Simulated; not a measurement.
# Scatterers in a linear Ga-Se chain

Wanted: T(E), conductance and thermopower of the chain with each of a few defects.

Program: an electronic-structure code. Level of theory: DFT PBE, plane waves, PAW; relaxation of a chain's period, in the first sound run; inputs show where later runs differ. Results are calculated unless marked as measured.

**1. Starting point**

The cell holds 2 atoms: 1 Ga and 1 Se. Cell: a = 7.500 Å, b = 7.500 Å, c = 4.695 Å, α = 90.0°, β = 90.0°, γ = 90.0°. Vacuum lies along a and b. The structure's axis is c.

**2. Relaxation of atoms and period**

Band widths follow the bond lengths, so the chain is relaxed first. The atoms and the third cell vector are free; the box across stays fixed as vacuum. Moments are seeded so that a magnetic state can form if it lies lower. A Fermi-Dirac smearing is set since the result may be a metal. The pressure printed is a third of the stress's trace over the whole box, vacuum included; only the stress along the axis is relaxed.

input.yaml reads:

```yaml
crystal:
  lattice:
    - [7.5, 0.0, 0.0]
    - [0.0, 7.5, 0.0]
    - [0.0, 0.0, 4.6948]
  atoms:
    - { symbol: Ga, position: [0.5, 0.5, 0.0], spin: 0.5 }
    - { symbol: Se, position: [0.5, 0.5, 0.5] }
magnetization:
  spin_polarized: true
kpoints:
  mp_grid: { grid: [1, 1, 18] }
scf:
  occupations: { method: fermi_dirac, width: 0.05 }
hamiltonian:
  xc: pbe
relax:
  cell: { fix: [a, b, alpha, beta, gamma] }
  max_steps: 60
```

Started as:

```
dft run input.yaml --threads 4 --pin off --max-ram 8192MiB --backend cpu --events-out ev --progress --plain --runs-dir out
```

Numbers of over 12 decimals in the logs are rounded to 6 here.

The program printed:

```text
Engine: dft, x86_64-unknown-linux-gnu
Pseudopotentials: kind: paw
Pseudopotential: Ga, paw, valence charge 13, recommended cutoff 420 eV (normal), Ga.paw
Pseudopotential: Se, paw, valence charge 16, recommended cutoff 420 eV (normal), Se.paw
Functional definition: PBE
  parameter kappa = 0.804
  parameter beta = 0.066725
  exchange = pbe_x(kappa = kappa, mu = beta*pi^2/3)
  correlation = pbe_c(beta = beta)
Crystal: 2 atoms, lattice volume = 264.082 Å³
Basis set: ecut = 420 eV, 5191 PW (Γ), exchange–correlation on 108×108×64 points (8 copies of the dense FFT grid, shifted against one another)
Bands: 19, of which v1, the nominal top of the filled ones, is band 15 counted from 1 (14 counted from 0)
Symmetry: 16 space group operations
Space group: P4/mmm (ITA 123), of the structure as read, at distance tolerance 6.4e-5 Å
Magnetic group: BNS 123.339 (UNI 999), of the structure as read, at distance tolerance 6.4e-5 Å
k-points: 10 of 18
Non-local potential: Ga, projectors of the file, l = 0: 2, l = 1: 2, l = 2: 3, l = 3: 1
Non-local potential: Se, projectors of the file, l = 0: 2, l = 1: 2, l = 2: 3, l = 3: 1
PAW form: soft (Blöchl's): semilocal exchange-correlation on the pseudo side does not see the compensation charge
PAW one-centre angular grid: Ga, 590 points (default); XC on 64 Gauss nodes
PAW one-centre angular grid: Se, 590 points (default); XC on 64 Gauss nodes
Initial density: superposition of atomic densities (neutral atoms: chi_scale 0, normalization atom)
Starting moments: Σ|m| = 0.5 μB on 1 of 2 sites
Initial wavefunctions: pseudopotential atomic-orbital guess
Functional: x = pbe(κ = 0.804, μ = 0.219515), c = pbe(β = 0.066725)
SCF iter   1: F=—  HF=-9252.219865 eV  |F-HF|=—  |Δ(HF+E_count)|=         —  Δρ=1.68e-2 (↑1.68e-2 ↓1.60e-2)  dr2=1.78e0  dr2_m=5.01e-1  M=0.000 μB ∫|m|=0.025 μB  β_m=0.30  ethr=3.10e-3  ⟨swp⟩=6.2  Hψ=1903  notcnv=0
preconditioner: auto → Resta (q_TF=auto, 1.888 Å⁻¹)  ε∞=1.5  [insulator: Δε(μ)=0.714 eV  Ē_g=13.806 eV  σ=0.050 eV  W_gap=1.00  n_scr=38 (ndim 8)  ℏωp=10.0 eV  f_vac=0.682  D(μ)=0.00/eV (n_scr^D=0)  ε∞_Penn≈1.5  vacuum switching on, ρ_ref=1.4e-2 e/Å³]
spin=Collinear: Resta preconditioning applied to the charge; magnetization (m = ρ↑ − ρ↓) channel mixes plain (no charge-response kernel on spin).
SCF iter   2: F=—  HF=-9251.757132 eV  |F-HF|=—  |Δ(HF+E_count)|=   4.63e-1  Δρ=1.11e-2 (↑1.04e-2 ↓1.11e-2)  dr2=3.15e-1  dr2_m=2.50e-1  M=0.000 μB ∫|m|=0.022 μB  β_m=0.30  ethr=3.10e-3  ⟨swp⟩=2.8  Hψ=726  notcnv=0  defer=6
SCF iter   3: F=—  HF=-9251.682083 eV  |F-HF|=—  |Δ(HF+E_count)|=   7.50e-2  Δρ=7.56e-3 (↑7.14e-3 ↓7.56e-3)  dr2=2.61e-2  dr2_m=1.24e-1  M=0.000 μB ∫|m|=0.019 μB  β_m=0.30  ethr=1.09e-3  ⟨swp⟩=2.7  Hψ=570  notcnv=0  defer=6
SCF iter   4: F=—  HF=-9251.684446 eV  |F-HF|=—  |Δ(HF+E_count)|=   2.36e-3  Δρ=5.15e-3 (↑5.15e-3 ↓4.97e-3)  dr2=2.09e-3  dr2_m=6.17e-2  M=0.000 μB ∫|m|=0.014 μB  β_m=0.30  ethr=8.99e-5  ⟨swp⟩=2.0  Hψ=882  notcnv=0  defer=6
SCF iter   5: F=—  HF=-9251.686847 eV  |F-HF|=—  |Δ(HF+E_count)|=   2.40e-3  Δρ=3.57e-3 (↑3.56e-3 ↓3.57e-3)  dr2=2.82e-4  dr2_m=3.07e-2  M=0.000 μB ∫|m|=0.011 μB  β_m=0.30  ethr=7.19e-6  ⟨swp⟩=2.5  Hψ=687  notcnv=0  defer=6
SCF iter   6: F=—  HF=-9251.688048 eV  |F-HF|=—  |Δ(HF+E_count)|=   1.20e-3  Δρ=2.54e-3 (↑2.49e-3 ↓2.54e-3)  dr2=2.14e-5  dr2_m=1.53e-2  M=0.000 μB ∫|m|=0.008 μB  β_m=0.30  ethr=9.72e-7  ⟨swp⟩=2.0  Hψ=650  notcnv=0  defer=6
SCF iter   7: F=—  HF=-9251.688737 eV  |F-HF|=—  |Δ(HF+E_count)|=   6.89e-4  Δρ=1.77e-3 (↑1.77e-3 ↓1.77e-3)  dr2=1.84e-6  dr2_m=7.60e-3  M=0.000 μB ∫|m|=0.006 μB  β_m=0.30  ethr=7.39e-8  ⟨swp⟩=2.0  Hψ=694  notcnv=0  defer=6
Mixer restart at iter 7: flushing history
spin-set hold released at iteration 7 (site moments contracting): the magnetisation degrees of freedom join the quasi-Newton model from the next iteration; the mixer history was flushed
SCF iter   8: F=—  HF=-9251.689100 eV  |F-HF|=—  |Δ(HF+E_count)|=   3.63e-4  Δρ=1.25e-3 (↑1.25e-3 ↓1.25e-3)  dr2=7.96e-7  dr2_m=3.78e-3  M=0.000 μB ∫|m|=0.005 μB  β_m=0.65  ethr=6.36e-9  ⟨swp⟩=2.0  Hψ=667  notcnv=0  defer=6
SCF iter   9: F=—  HF=-9251.689478 eV  |F-HF|=—  |Δ(HF+E_count)|=   3.78e-4  Δρ=2.30e-5 (↑7.19e-6 ↓2.30e-5)  dr2=2.78e-6  dr2_m=4.11e-7  M=0.000 μB ∫|m|=0.001 μB  β_m=0.64  ethr=2.75e-9  ⟨swp⟩=3.0  Hψ=807  notcnv=0  defer=6
SCF iter  10: F=—  HF=-9251.689487 eV  |F-HF|=—  |Δ(HF+E_count)|=   8.78e-6  Δρ=1.24e-5 (↑1.24e-5 ↓5.08e-6)  dr2=1.01e-6  dr2_m=1.12e-7  M=0.000 μB ∫|m|=0.000 μB  β_m=0.59  ethr=2.75e-9  ⟨swp⟩=2.4  Hψ=681  notcnv=0  defer=6
SCF iter  11: F=—  HF=-9251.689487 eV  |F-HF|=—  |Δ(HF+E_count)|=   3.00e-7  Δρ=5.22e-6 (↑4.16e-6 ↓5.22e-6)  dr2=2.18e-8  dr2_m=5.07e-8  M=0.000 μB ∫|m|=0.000 μB  β_m=0.73  ethr=3.45e-10  ⟨swp⟩=3.0  Hψ=1562  notcnv=0
SCF iter  12: F=—  HF=-9251.689487 eV  |F-HF|=—  |Δ(HF+E_count)|=   8.64e-8  Δρ=2.07e-6 (↑1.26e-6 ↓2.07e-6)  dr2=8.09e-9  dr2_m=3.90e-9  M=0.000 μB ∫|m|=0.000 μB  β_m=0.59  ethr=7.53e-11  ⟨swp⟩=4.0  Hψ=1186  notcnv=0
SCF iter  13: F=—  HF=-9251.689487 eV  |F-HF|=—  |Δ(HF+E_count)|=   4.06e-9  Δρ=5.92e-7 (↑5.62e-7 ↓5.92e-7)  dr2=1.25e-11  dr2_m=8.03e-10  M=0.000 μB ∫|m|=0.000 μB  β_m=0.80  ethr=2.79e-11  ⟨swp⟩=3.4  Hψ=1048  notcnv=0
SCF iter  14: F=-9251.689487 eV  HF=-9251.689487 eV  |F-HF|=1.82e-12  |Δ(HF+E_count)|=   1.92e-9  Δρ=9.40e-8 (↑5.43e-8 ↓9.40e-8)  dr2=7.16e-12  dr2_m=1.23e-11  M=0.000 μB ∫|m|=0.000 μB  ethr=1.00e-12  ⟨swp⟩=3.0  Hψ=977  notcnv=0
WARN: the starting moments were not kept: the SCF closed with an absolute magnetisation of 4.7e-6 μB, where they sum to 0.5 μB in size (1 site). That is at most 0.1 of that sum. Measured as dr2_m measures the in/out step, that magnetisation stands 2.1e-12 eV from none, at or under the dr2_threshold of 1.0e-7 eV: it is no larger than a step whose dr2_m would equal this threshold. The system may hold no moment; this SC [...]
SCF 1 converged in 14 iterations: F = -9251.689487 eV  dr2 = 7.16e-12
  greatest PAW one-centre occupation: 1.000 electrons in one spin orbital (limit 2), on the Se atom at site 1 (counted from 0), in its partial waves of l = 2
relax step   1: F+E_penalty+E_count = -9251.68948664 eV  Δ(F+E_penalty+E_count) = +0.000e0 eV  max|allowed force component| = 1.578e-29 eV/Å  Δτ_max = 0.0000 Å  P = +0.443 GPa  Ω = 264.082 Å³  fix = [a, b, alpha, beta, gamma]  reactions: a +0.094, b +0.094 GPa  (14 SCF iters, dr2 threshold 1.00e-7 eV, accepted)
Crystal: 2 atoms, lattice volume = 267.101 Å³
[...]
SCF iter   5: F=-9251.703952 eV  HF=-9251.703952 eV  |F-HF|=1.99e-9  |Δ(HF+E_count)|=   1.42e-8  Δρ=1.52e-6 (↑1.52e-6 ↓1.12e-6)  dr2=7.84e-9  dr2_m=2.09e-9  M=-0.000 μB ∫|m|=0.000 μB  β_m=0.62  ethr=1.23e-10  ⟨swp⟩=2.0  Hψ=1152  notcnv=0
SCF iter   6: F=-9251.703952 eV  HF=-9251.703952 eV  |F-HF|=1.07e-10  |Δ(HF+E_count)|=   4.37e-9  Δρ=2.22e-7 (↑2.22e-7 ↓1.11e-7)  dr2=1.38e-10  dr2_m=2.83e-11  M=-0.000 μB ∫|m|=0.000 μB  ethr=2.70e-11  ⟨swp⟩=1.0  Hψ=1030  notcnv=0
the starting moments were not kept: the SCF closed with an absolute magnetisation of 3.5e-6 μB, where they sum to 0.5 μB in size (1 site). That is at most 0.1 of that sum. Measured as dr2_m measures the in/out step, that magnetisation stands 1.4e-12 eV from none, at or under the dr2_threshold of 2.0e-7 eV: it is no larger than a step whose dr2_m would equal this threshold.
SCF 3 converged in 6 iterations: F = -9251.703952 eV  dr2 = 1.38e-10
relax step   3: F+E_penalty+E_count = -9251.70395161 eV  Δ(F+E_penalty+E_count) = -1.088e-3 eV  max|allowed force component| = 4.102e-29 eV/Å  Δτ_max = 0.0000 Å  P = +0.072 GPa  Ω = 268.200 Å³  energy of the carried Pulay correction = -1.015e-4 eV  fix = [a, b, alpha, beta, gamma]  reactions: a +0.096, b +0.096 GPa  (6 SCF iters, dr2 threshold 2.00e-7 eV, accepted)
Initial wavefunctions: pseudopotential atomic-orbital guess (no wavefunctions were taken with the density)
iter 1 solved again at ethr=1.49e-7 eV; its pass at ethr=3.10e-3 eV (dr2=4.33e-5 eV) is discarded
SCF iter   1: F=—  HF=-9251.698013 eV  |F-HF|=—  |Δ(HF+E_count)|=         —  Δρ=7.85e-5 (↑7.85e-5 ↓7.85e-5)  dr2=1.44e-6  dr2_m=2.88e-11  M=0.000 μB ∫|m|=0.000 μB  β_m=0.30  ethr=1.49e-7  ⟨swp⟩=3.1  Hψ=2882  notcnv=0
preconditioner: auto → Resta (q_TF=auto, 1.883 Å⁻¹)  ε∞=1.5  [insulator: Δε(μ)=0.846 eV  Ē_g=13.844 eV  σ=0.050 eV  W_gap=1.00  n_scr=38 (ndim 8)  ℏωp=9.9 eV  f_vac=0.705  D(μ)=0.00/eV (n_scr^D=0)  ε∞_Penn≈1.5  vacuum switching on, ρ_ref=1.4e-2 e/Å³]
spin=Collinear: Resta preconditioning applied to the charge; magnetization (m = ρ↑ − ρ↓) channel mixes plain (no charge-response kernel on spin).
SCF iter   2: F=—  HF=-9251.700543 eV  |F-HF|=—  |Δ(HF+E_count)|=   2.53e-3  Δρ=5.50e-5 (↑5.49e-5 ↓5.50e-5)  dr2=7.13e-7  dr2_m=1.58e-11  M=-0.000 μB ∫|m|=0.000 μB  β_m=0.60  ethr=4.95e-9  ⟨swp⟩=2.0  Hψ=472  notcnv=0
SCF iter   3: F=—  HF=-9251.704024 eV  |F-HF|=—  |Δ(HF+E_count)|=   3.48e-3  Δρ=6.93e-6 (↑6.93e-6 ↓6.93e-6)  dr2=2.37e-7  dr2_m=8.36e-13  M=-0.000 μB ∫|m|=0.000 μB  β_m=0.50  ethr=2.46e-9  ⟨swp⟩=2.6  Hψ=592  notcnv=0
SCF iter   4: F=—  HF=-9251.704093 eV  |F-HF|=—  |Δ(HF+E_count)|=   6.94e-5  Δρ=1.71e-6 (↑1.71e-6 ↓1.70e-6)  dr2=4.84e-8  dr2_m=2.46e-13  M=-0.000 μB ∫|m|=0.000 μB  β_m=0.57  ethr=8.18e-10  ⟨swp⟩=2.0  Hψ=452  notcnv=0
SCF iter   5: F=—  HF=-9251.704096 eV  |F-HF|=—  |Δ(HF+E_count)|=   2.57e-6  Δρ=6.86e-7 (↑6.86e-7 ↓6.83e-7)  dr2=1.33e-8  dr2_m=9.93e-14  M=-0.000 μB ∫|m|=0.000 μB  β_m=0.74  ethr=1.67e-10  ⟨swp⟩=2.0  Hψ=462  notcnv=0
SCF iter   6: F=—  HF=-9251.704097 eV  |F-HF|=—  |Δ(HF+E_count)|=   1.24e-6  Δρ=2.03e-7 (↑2.03e-7 ↓2.02e-7)  dr2=1.63e-9  dr2_m=1.22e-14  M=-0.000 μB ∫|m|=0.000 μB  β_m=0.69  ethr=4.59e-11  ⟨swp⟩=2.0  Hψ=472  notcnv=0
SCF iter   7: F=—  HF=-9251.704048 eV  |F-HF|=—  |Δ(HF+E_count)|=   4.84e-5  Δρ=3.65e-7 (↑3.64e-7 ↓3.65e-7)  dr2=4.29e-9  dr2_m=2.16e-15  M=-0.000 μB ∫|m|=0.000 μB  β_m=0.69  ethr=5.61e-12  ⟨swp⟩=3.6  Hψ=738  notcnv=0
SCF iter   8: F=—  HF=-9251.704048 eV  |F-HF|=—  |Δ(HF+E_count)|=   2.56e-9  Δρ=2.81e-7 (↑2.80e-7 ↓2.81e-7)  dr2=2.54e-9  dr2_m=3.32e-15  M=-0.000 μB ∫|m|=0.000 μB  β_m=0.78  ethr=5.61e-12  ⟨swp⟩=1.4  Hψ=396  notcnv=0
SCF iter   9: F=—  HF=-9251.704048 eV  |F-HF|=—  |Δ(HF+E_count)|=   4.85e-9  Δρ=4.40e-8 (↑4.40e-8 ↓4.39e-8)  dr2=5.55e-11  dr2_m=6.64e-15  M=-0.000 μB ∫|m|=0.000 μB  β_m=0.69  ethr=5.61e-12  ⟨swp⟩=2.0  Hψ=470  notcnv=0
SCF iter  10: F=—  HF=-9251.704048 eV  |F-HF|=—  |Δ(HF+E_count)|=  4.20e-10  Δρ=5.37e-8 (↑5.37e-8 ↓5.36e-8)  dr2=1.15e-10  dr2_m=1.07e-15  M=-0.000 μB ∫|m|=0.000 μB  β_m=0.69  ethr=1.00e-12  ⟨swp⟩=5.0  Hψ=1510  notcnv=0
SCF iter  11: F=—  HF=-9251.704048 eV  |F-HF|=—  |Δ(HF+E_count)|=  4.55e-10  Δρ=2.42e-8 (↑2.42e-8 ↓2.42e-8)  dr2=2.17e-11  dr2_m=2.36e-16  M=-0.000 μB ∫|m|=0.000 μB  β_m=0.67  ethr=1.00e-12  ⟨swp⟩=1.2  Hψ=384  notcnv=0
SCF iter  12: F=-9251.704048 eV  HF=-9251.704048 eV  |F-HF|=2.91e-11  |Δ(HF+E_count)|=  3.64e-12  Δρ=9.76e-9 (↑9.73e-9 ↓9.76e-9)  dr2=3.31e-12  dr2_m=2.21e-17  M=-0.000 μB ∫|m|=0.000 μB  ethr=1.00e-12  ⟨swp⟩=5.0  Hψ=1360  notcnv=0
the starting moments were not kept: the SCF closed with an absolute magnetisation of 2.1e-9 μB, where they sum to 0.5 μB in size (1 site). That is at most 0.1 of that sum. Measured as dr2_m measures the in/out step, that magnetisation stands 4.1e-19 eV from none, at or under the dr2_threshold of 2.0e-11 eV: it is no larger than a step whose dr2_m would equal this threshold.
SCF 4 converged in 12 iterations: F = -9251.704048 eV  dr2 = 3.31e-12
relax step   4: F+E_penalty+E_count = -9251.70404843 eV  Δ(F+E_penalty+E_count) = -9.683e-5 eV  max|allowed force component| = 2.840e-29 eV/Å  Δτ_max = 0.0000 Å  P = +0.072 GPa  Ω = 268.200 Å³  fix = [a, b, alpha, beta, gamma]  reactions: a +0.096, b +0.096 GPa  stress off target by 2.28e-2 GPa on what of the cell is left free  SCF on the basis re-selected at this cell (its energy is not comparable with the rows above)  (12 SCF iters)
basis re-selected at this cell: Δ(F+E_penalty+E_count) = -9.683e-5 eV, ΔP = -0.000 GPa vs the last step (what re-selecting the basis moved, of the pressure what is left beyond the Pulay correction that the steps carried, after the strain that the cell walked since its last selection, with what the two solves' SCF thresholds leave and, on support functions, any second-order correction that the steps lacked; it is no m [...]
SCF converged after 12 iterations
Magnetization: -0.0000 μB (14.5000 up, 14.5000 down)
Absolute magnetization: 0.0000 μB (∫|ρ↑−ρ↓|, with the PAW one-centre terms)
Spin contamination: 0.0000 ħ² per cell (⟨S²⟩ above its minimum at these occupations)
Per-site moments (μB) at R_I (Å): [(-2.369791530347502e-10, 0.983399), (3.2458162334275784e-10, 0.983399)]
Free energy (F): -9251.704048 eV
Harris-Foulkes:  -9251.704048 eV  (|F-HF|=2.91e-11)
Internal energy: -9251.704004 eV  (E = F + TS)
E sigma→0 (E₀):  -9251.704026 eV
Entropy (-TS):   -0.000045 eV (-0.022 meV/atom)
Fermi energy:    -2.768712 eV
--- Per-component energies (eV) ---
  E_band       = -741.736732
  E_kinetic    = 230.450137
  E_local      = -8559.837818  (includes V_loc(G=0)·N_el)
  E_nonlocal   = -173.884133
  E_hartree    = 4049.968330
  E_xc         = -171.831402
  E_vxc        = -153.564404  (∫ρ·V_xc dr)
  E_paw        = -3895.703449  (= ΣΔE_a)
  E_vpaw       = -184.836305  (= ΣTr[D̂ρ^β])
  E_aug_tail   = -0.000710  (compensation charges beyond the density's cutoff)
  E_ewald      = -730.864959
  E_smearing   = -0.000045  (= −TS)
  E_closure    = 0.000000  (closes the sum)
  Σ components = -9251.704048   (vs F -9251.704048, Δ=0.00e0)
--- Forces (eV/Å), atoms counted from 1 ---
  atom   1  Ga     0.00000000     0.00000000     0.00000000
  atom   2  Se     0.00000000    -0.00000000     0.00000000
  max |Σ_I F_I| component: 1.45e-28 eV/Å
--- Stress (GPa, compression-positive) ---
        0.096353       0.000000       0.000000
        0.000000       0.096353       0.000000
        0.000000       0.000000       0.022802
  P = ⅓ Tr σ = 0.0718 GPa (0.718 kbar)
--- Relaxed structure (3 steps of the walk, 3 accepted, 1 SCFs on fresh bases) ---
  F+E_penalty+E_count = -9251.70404843 eV   max|allowed force component| = 2.840e-29 eV/Å   (the final SCF, on the basis selected at the relaxed cell)
  cell:  # Å, volume = 268.1999 Å³
    - [7.5, 0.0, 0.0]
    - [0.0, 7.5, 0.0]
    - [0.0, 0.0, 4.767998]
  atoms:
    - { symbol: Ga, position: [0.5, 0.5, 0.0] }
    - { symbol: Se, position: [0.5, 0.5, 0.5] }
```

Elapsed: 5.7 s, on 4 threads of Intel Xeon Platinum 8375C at 2.90GHz (Ice Lake), shared host; peak memory 0.65 GiB.

Step by step:

```tsv
step	energy less that of the first step (eV)	largest force component (eV/Å)	pressure (GPa)	volume (Å³)
1	0.0000	0.0000	0.44	264.08
2	-0.0134	0.0000	0.17	267.10
3	-0.0145	0.0000	0.07	268.20
4*	-0.0146	0.0000	0.07	268.20
```

Relaxation steps marked * repeat the geometry before them on a plane-wave basis chosen anew for their cell, so energy and pressure can jump there.

The run keeps the 16 symmetry operations that it works with, so distortions that break them were not tested.

```tsv
cell as run	before	after	change
c (Å)	4.695	4.768	+1.6 %
```

The relaxed structure:

```xyz
2
Lattice="7.5000 0.0000 0.0000 0.0000 7.5000 0.0000 0.0000 0.0000 4.7680" Properties=species:S:1:pos:R:3
Ga    3.7500    3.7500    0.0000
Se    3.7500    3.7500    2.3840
```

This step gave:

- cell length along the wire: 4.768 Å

The cell's length comes to 4.768 Å with no moment.

(Continued in part 2 of 5.)

[Logs are printed without paths, hosts, clocks, repeated set-up lines and the standing remarks that a program may print on its own settings, such as how far it seeks lower states.]

[Hosts, paths, dates, database ids (printed as entryN), source tags and the programs' standing remarks are cut or masked in the printed files.]
